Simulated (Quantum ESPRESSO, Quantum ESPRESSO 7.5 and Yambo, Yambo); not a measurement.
# ZrS2 (1T monolayer): one start, several treatments of the self-energy

Aim: compare treatments of exchange, screening and correlation for the gap of ZrS2 (1T monolayer).

Method: PBE and many-body steps on it, plane waves, in Quantum ESPRESSO 7.5 and Yambo 5.3.0.

### 1. The structure

The cell holds 3 atoms: 1 Zr and 2 S. Cell: a = 3.686 Å, b = 3.686 Å, c = 16.000 Å, α = 90.0°, β = 90.0°, γ = 120.0°. Vacuum lies along c.

The structure was relaxed with PBE. The runs that relaxed it are not among those shown.

### 2. Empty states on the mesh, 6×6×1 mesh, 376 bands

This step: Quantum ESPRESSO 7.5; DFT, PBE, plane waves, norm-conserving pseudopotentials.

The sums over transitions need many empty states on a uniform mesh; this step solves for them.

Input file pw.in:

```
&control
  calculation = 'nscf'
  prefix = 'x'
  outdir = 'o'
  pseudo_dir = 'pseudo'
/
&system
  ibrav = 0
  nat = 3
  ntyp = 2
  ecutwfc = 58.0
  nbnd = 376
  force_symmorphic = .true.
/
&electrons
  conv_thr = 1e-9
  electron_maxstep = 80
  diago_full_acc = .true.
  diago_thr_init = 5e-6
/
ATOMIC_SPECIES
  Zr 91.224 Zr.upf
  S 32.06 S.upf
CELL_PARAMETERS angstrom
  3.6856801387 -0.0000000002 0.0000000000
  -1.8428400692 3.1918926304 0.0000000000
  0.0000000000 0.0000000000 16.0000000000
ATOMIC_POSITIONS crystal
  Zr 0.0000000000 0.0000000000 0.5000000000
  S 0.3333333333 0.6666666667 0.5905314989
  S 0.6666666667 0.3333333333 0.4094685011
K_POINTS automatic
  6 6 1 0 0 0
```

Started as:

```console
OMP_NUM_THREADS=1 mpirun -n 8 pw.x -nk 4 -in pw.in > pw.out
```

Output:

```text
Program PWSCF v.7.5 starts

     This program is part of the open-source Quantum ESPRESSO suite
     for quantum simulation of materials; please cite
         "P. Giannozzi et al., J. Phys.:Condens. Matter 21 395502 (2009);
         "P. Giannozzi et al., J. Phys.:Condens. Matter 29 465901 (2017);
         "P. Giannozzi et al., J. Chem. Phys. 152 154105 (2020);
     in publications or presentations arising from this work. More details at

     Atomic positions and unit cell read from directory:
     o/x.save/

     Message from routine setup:
[...]
k = 0.0000 0.3849 0.0000 (  9476 PWs)   bands (ev):

[...]
[... 35 further rows ...]
    85.9668  86.1663  86.4083  86.4562  86.5556  86.6248  86.7823  86.9018
    87.1013  87.1372  87.5453  87.6501  87.8306  87.8906  88.3156  88.3770

          k =-0.0000-0.5774 0.0000 (  9422 PWs)   bands (ev):

     [... further k-points ...]

     highest occupied, lowest unoccupied level (ev):    -1.6019   -0.4066

     XML data file, pseudopotentials, collected wavefunctions

=------------------------------------------------------------------------------=
   JOB DONE.
=------------------------------------------------------------------------------=
```

Run time: 51 s. Hardware: 8 MPI ranks of Intel Xeon 6975P-C (Granite Rapids), shared host; peak memory 1.8 GiB; 5.8 min of CPU time.

Numbers from this step:

* gap: 1.195 eV
* k of the valence top: 0, 0, 0
* k of the conduction bottom: 0, -0.5, 0
* least direct gap: 1.688 eV
* k points computed: 7
* lowest point of the top converged band, above the valence top: 88.5528 eV

On this mesh the gap is 1.195 eV.

The density comes from a self-consistent run that is not shown.

### 3. Conversion and set-up

This step: Yambo 5.3.0; conversion and set-up on PBE, plane waves, norm-conserving pseudopotentials.

The states are converted to the many-body program's format and the q mesh is built.

Started as:

```console
(cd o/x.save; p2y > p2y.log; mv SAVE ../..); yambo > setup.log
```

Output:

```text
 Yambo, version 5.3.0

 [02] CORE Variables Setup
 =========================

  [02.01] Unit cells
  ==================

  Cell kind             :  HCP
  Atoms in the cell     :  Zr  S
  number of Zr atoms    :  1
  number of S  atoms    :  2

  List of atomic masses
  Mass of Zr    :  91.22400
  Mass of S     :  32.06000

  List of atomic coordinates    : [cc]
  Zr1       :   0.00000   0.00000  15.11781  order 1
  S1       : -0.15927E-09   4.0212       17.855      order 2
  S2       :   3.48246   2.01060  12.38053  order 3

[...]
BZ  Q-points                                      :   36

 K/Q-points units:
 rlu = crystal or reduced units; cc = cartesian coordinates; iku = interal k-units

 Q [1]          [rlu]:  0.000000  0.000000  0.000000
 Q [2]          [rlu]:  0.29960E-16  0.16667       0.0000
 Q [3]          [rlu]:  0.59919E-16  0.33333       0.0000
 Q [4]          [rlu]: -0.89879E-16 -0.50000       0.0000
 Q [5]          [rlu]:  0.166667  0.166667  0.000000
 Q [6]          [rlu]:  0.166667  0.333333  0.000000
 Q [7]          [rlu]:  0.333333  0.333333  0.000000

  [03.01] X indexes
  =================

   [03.01.01] Sigma indexes
   ========================

 [06] Game Over & Game summary
```

### 4. G0W0, Godby-Needs plasmon pole

Now the one-shot GW correction: screening in the RPA, then the self-energy of the levels asked for.

This step: G0W0 on PBE, plane waves, norm-conserving pseudopotentials.

Input file gw2.in:

```
HF_and_locXC
gw0
dyson
ppa
em1d
rim_cut
rim_w
RandQpts= 3000000
RandGvec= 100 RL
CUTGeo= "slab z"
RandGvecW= 9 RL
EXXRLvcs= 58 Ry
VXCRLvcs= 232 Ry
Chimod= "HARTREE"
% BndsRnXp
 1 | 181 |
%
NGsBlkXp= 10.5 Ry
% LongDrXp
 1 | 1 | 0 |
%
% GbndRnge
 1 | 181 |
%
DysSolver= "n"
ExtendOut
PPAPntXp= 27.21138 eV
% QPkrange
 1 | 1 | 11 | 14 |
 4 | 4 | 11 | 14 |
%
```

Started as:

```console
OMP_NUM_THREADS=1 mpirun -n 8 yambo -F gw2.in -J gw2 -C gw2 > gw2.log
```

Output:

```text
 Yambo, version 5.3.0

 [02] CORE Variables Setup
 =========================

  [... cell, symmetries and grids as in the set-up ...]

  [02.05] Energies & Occupations
  ==============================

  [X] === General ===
  [X] Electronic Temperature                        :  0.000000  0.000000 [eV K]
  [X] Bosonic    Temperature                        :  0.000000  0.000000 [eV K]
  [X] Finite Temperature mode                       : no
  [X] El. density                                   :  0.12750E+24 [cm-3]
  [X] Fermi Level                                   : -1.601919 [eV]

  [X] === Gaps and Widths ===
  [X] Conduction Band Min                           :  1.195352 [eV]
  [X] Valence Band Max                              :  0.000000 [eV]
  [X] Filled Bands                                  :  12
  [X] Empty Bands                                   :    13   376
  [X] Direct Gap                                    :  1.687925 [eV]
  [X] Direct Gap localized at k                     :  1
  [X] Indirect Gap                                  :  1.195352 [eV]
  [X] Indirect Gap between kpts                     :   1   4
  [X] Last valence band width                       :  1.513109 [eV]
  [X] 1st conduction band width                     :  1.188339 [eV]

 [03] Transferred momenta grid and indexing
 ==========================================

 IBZ Q-points                                      :   7
 BZ  Q-points                                      :   36

 K/Q-points units:
 rlu = crystal or reduced units; cc = cartesian coordinates; iku = interal k-units

 Q [1]          [rlu]:  0.000000  0.000000  0.000000
 Q [2]          [rlu]:  0.29960E-16  0.16667       0.0000
 Q [3]          [rlu]:  0.59919E-16  0.33333       0.0000
 Q [4]          [rlu]: -0.89879E-16 -0.50000       0.0000
 Q [5]          [rlu]:  0.166667  0.166667  0.000000
 Q [6]          [rlu]:  0.166667  0.333333  0.000000
 Q [7]          [rlu]:  0.333333  0.333333  0.000000

 [04] Coloumb potential Random Integration (RIM)
 ===============================================

 Performing RIM of v_slab

  [04.01] RIM initialization
  ==========================

  * Diagonal components only detected *

  8 x (sBL volume)        :  0.043395 [a.u.]
  sBZ random points       :  3000000
  Points outside the sBZ  :  24000829
  RL volume               :  0.195280 [a.u.]
  Integrated volume       :  0.195273 [a.u.]

  [04.02] RIM integrals
  =====================

  Gamma point sphere radius             :  0.040765 [a.u.]
  Points outside the sphere             :  2398884
  [Int_sBZ(q=0) 1/q^2]*(Vol_sBZ)^(-1/3) =:  7.554583
                                 should be <:  7.795600

  Summary of Coulomb integrals for non-metallic bands |Q|[au] RIM/Bare

  Q [1] 0.100000E-4 0.969083 * Q [2] 0.173613 1.030105
  Q [5] 0.300706 1.033098 * Q [3] 0.347225 1.028625
  Q [6] 0.459336 1.018968 * Q [4] 0.520838 1.015230
  Q [7] 0.601412 1.011521
  Non-periodic chartesian directions : none
  Optical renormalization            :  30.23562 [au]
  Polarizability dimension           : length

 [05] Coloumb potential CutOffslab
 =================================

 Cut directionsZ
 Slab Cutoff:Z
 Symmetry test passed : yes

 [WARNING] [Xp] User bands 1-181 break level degeneracy

 [06] Dipoles
 ============

  [06.01] Setup: observables and procedures
  =========================================

  [WARNING] [x,Vnl] slows the Dipoles computation. To neglect it rename the ns.kb_pp file

 [07] Dynamic Dielectric Matrix (PPA)
 ====================================

 [SLK-Inversion]  Pools        :  2
 [SLK-Inversion]  BLACS grid   :  2  2

 [WR./gw2//ndb.pp]---------------------------------------------------------------
  Brillouin Zone Q/K grids (IBZ/BZ)                :    7   36    7   36
  RL vectors                                       :  11833 [WF]
  Coulomb cutoff potential                         : slab z
  Electronic Temperature                           :  0.000000 [K]
  Bosonic    Temperature                           :  0.000000 [K]
[...]
X poles                                          :  100.0000 [o/o]
  RL vectors in the sum                            :  11833
  [r,Vnl] included                                 : yes
  Field direction                                  :  0.707107E-5  0.707107E-5   0.00000
  BZ energy Double Grid                            : no
  BZ energy DbGd points                            : 0
  BZ Q point size factor                           : -1.000000
  X Optical Averaged directions                    : none

 [08] Local Exchange-Correlation + Non-Local Fock
 ================================================

 [VXC] Plane waves :   75723
 [EXS] Plane waves :   9583

 QP @ state[ 1 ] K range:  1  1
 QP @ state[ 1 ] b range:  11  14
 QP @ state[ 2 ] K range:   4   4
 QP @ state[ 2 ] b range:  11  14

 [xc] Functional : Perdew, Burke & Ernzerhof(X)+Perdew, Burke & Ernzerhof(C)
 [xc] LIBXC used to calculate xc functional
  PP Number of Atomic Species                      :  2
  NLCC RL compoments                               :   75723
  PP Number of Atomic Species                      :  2
  NLCC RL compoments                               :   75723

 [xc] E_xc :  -10.43690 [Ha]
      E_xc :  -20.87379 [Ry]

  Local XC kind (lXC) : Perdew, Burke & Ernzerhof(X)+Perdew, Burke & Ernzerhof(C)
  Non-Local XC kind (nlXC) : Hartree-Fock

  Corrections @ K [1] :  [eV]
 <11|nlXC|11> = -15.89580 -0.13181E-17 <11|lXC|11> = -13.53777  0.000000
 <12|nlXC|12> = -15.89580 -0.92997E-17 <12|lXC|12> = -13.53777  0.000000
 <13|nlXC|13> = -8.594984  0.15779E-17 <13|lXC|13> = -13.98419  0.000000
 <14|nlXC|14> = -8.594969  0.29898E-17 <14|lXC|14> = -13.98419 -0.75527E-15

  Corrections @ K [4] :  [eV]
 <11|nlXC|11> = -15.70528  0.53255E-17 <11|lXC|11> = -12.61258  0.18882E-15
 <12|nlXC|12> = -16.08817  0.59087E-17 <12|lXC|12> = -13.17480  0.000000
 <13|nlXC|13> = -8.417988  0.30690E-17 <13|lXC|13> = -12.97713  0.000000
 <14|nlXC|14> = -8.697445 -0.14080E-17 <14|lXC|14> = -15.31655 -0.11801E-16

 [09] Dyson equation: Newton solver
 ==================================

  [09.01] RIM-W interpolation
  ===========================

  [WARNING] RIM-W works only for 2D semiconductors with slab cutoff
  Found compatible q grid: 2D
  q_min[ 1 ]:  0.16667      0.12822E-11   0.0000     [rlu]
   0.166667  0.083333  0.000000 [iku]
  q_min[ 2 ]:  0.29960E-16  0.16667       0.0000     [rlu]
   0.10443E-10  0.16667       0.0000     [iku]
  G-vectors :   9
  G-vectors loaded:   63
  Number of interpolated frequencies:  2

  Evaluating coefficients q = 0
  Evaluating coefficients q = 0

  [09.02] RIM-W integrals
  =======================

  8 x (sBL volume)        :  0.043395 [a.u.]
  sBZ random points       :  3000000
  Points outside the sBZ  :  24000829
  RL volume               :  0.195280 [a.u.]
  Integrated volume       :  0.195273 [a.u.]

  [09.03] RIM integrals
  =====================

  Comparison between head Wc = W - v averages: < Wc > [au] RIM-W/RIM

   < -Wc [Q = 1] > 0.331295E-1 0.419180E-4 * < -Wc [Q = 2] > 0.004785 0.004601
   < -Wc [Q = 3] > 0.863766E-3 0.846643E-3 * < -Wc [Q = 4] > 0.296284E-3 0.293272E-3
   < -Wc [Q = 5] > 0.001255 0.001225 * < -Wc [Q = 6] > 0.415638E-3 0.410825E-3
   < -Wc [Q = 7] > 0.200284E-3 0.198874E-3

  Comparison between head Wc = W - v averages: < Wc > [au] RIM-W/RIM

   < -Wc [G = 1,G`=0] > 0.331295E-1 0.419180E-4 * < -Wc [G = 2,G`=0] >-0.002141 0.000000
   < -Wc [G = 3,G`=0] >-0.002141 0.000000 * < -Wc [G = 4,G`=0] > 0.496250E-4  0.00000
   < -Wc [G = 5,G`=0] > 0.496437E-4  0.00000 * < -Wc [G = 6,G`=0] > 0.116497E-3  0.00000
   < -Wc [G = 7,G`=0] > 0.116464E-3  0.00000 * < -Wc [G = 8,G`=0] >-0.329569E-4  0.00000
   < -Wc [G = 9,G`=0] >-0.329513E-4  0.00000

 [10] G0W0 (W PPA)
 =================

 [  GW  ] Bands range     :    1  181
 [GW/PPA] G damping       :  0.100000 [eV]

 QP @ state[ 1 ] K range:  1  1
 QP @ state[ 1 ] b range:  11  14
 QP @ state[ 2 ] K range:   4   4
 QP @ state[ 2 ] b range:  11  14

  Sc/G bands                                       :    1  181
  Sc/G damping                                     :  0.100000 ev
  Sc bands terminator                              : no
  Sx RL components                                 :   9583

  QP @ state[ 1 ] K range                          :  1  1
  QP @ state[ 1 ] b range                          :  11  14
  QP @ state[ 2 ] K range                          :   4   4
  QP @ state[ 2 ] b range                          :  11  14
  GF energies kind                                 : Perdew, Burke & Ernzerhof(X)+Perdew, Burke & Ernzerhof(C)
  GF WF`s kind                                     : Perdew, Burke & Ernzerhof(X)+Perdew, Burke & Ernzerhof(C)
  Xs energies kind                                 : Perdew, Burke & Ernzerhof(X)+Perdew, Burke & Ernzerhof(C)
  Xs WF`s kind                                     : Perdew, Burke & Ernzerhof(X)+Perdew, Burke & Ernzerhof(C)

 [14] Game Over & Game summary
```

This step gave:

| Item | Value |
| --- | --- |
| G0W0 gap on the points computed | 2.678 eV |
| starting gap on the mesh | 1.195 eV |
| k of the valence top | 0, 0, 0 |
| k of the conduction bottom | 0, -0.5, 0 |
| least direct G0W0 gap on the computed points | 3.357 eV |
| Z at the valence top | 0.7440 |
| Z at the conduction bottom | 0.7557 |

The gap on the mesh goes from 1.20 eV to 2.68 eV, a correction of +1.48 eV.

(Part 1 of 2 ends here.)

[Paths, hosts, dates, memory and timing lines, banners, echoed tables and standing remarks are left out of the program output.]

[Logs are printed without paths, hosts, clocks, repeated set-up lines and the standing remarks that a program may print on its own settings, such as how far it seeks lower states.]

[Runs of the session that timed out or met a known fault of the program may be left out.]

[Hosts, paths, dates, database ids (printed as entryN), source tags and the programs' standing remarks are cut or masked in the printed files.]
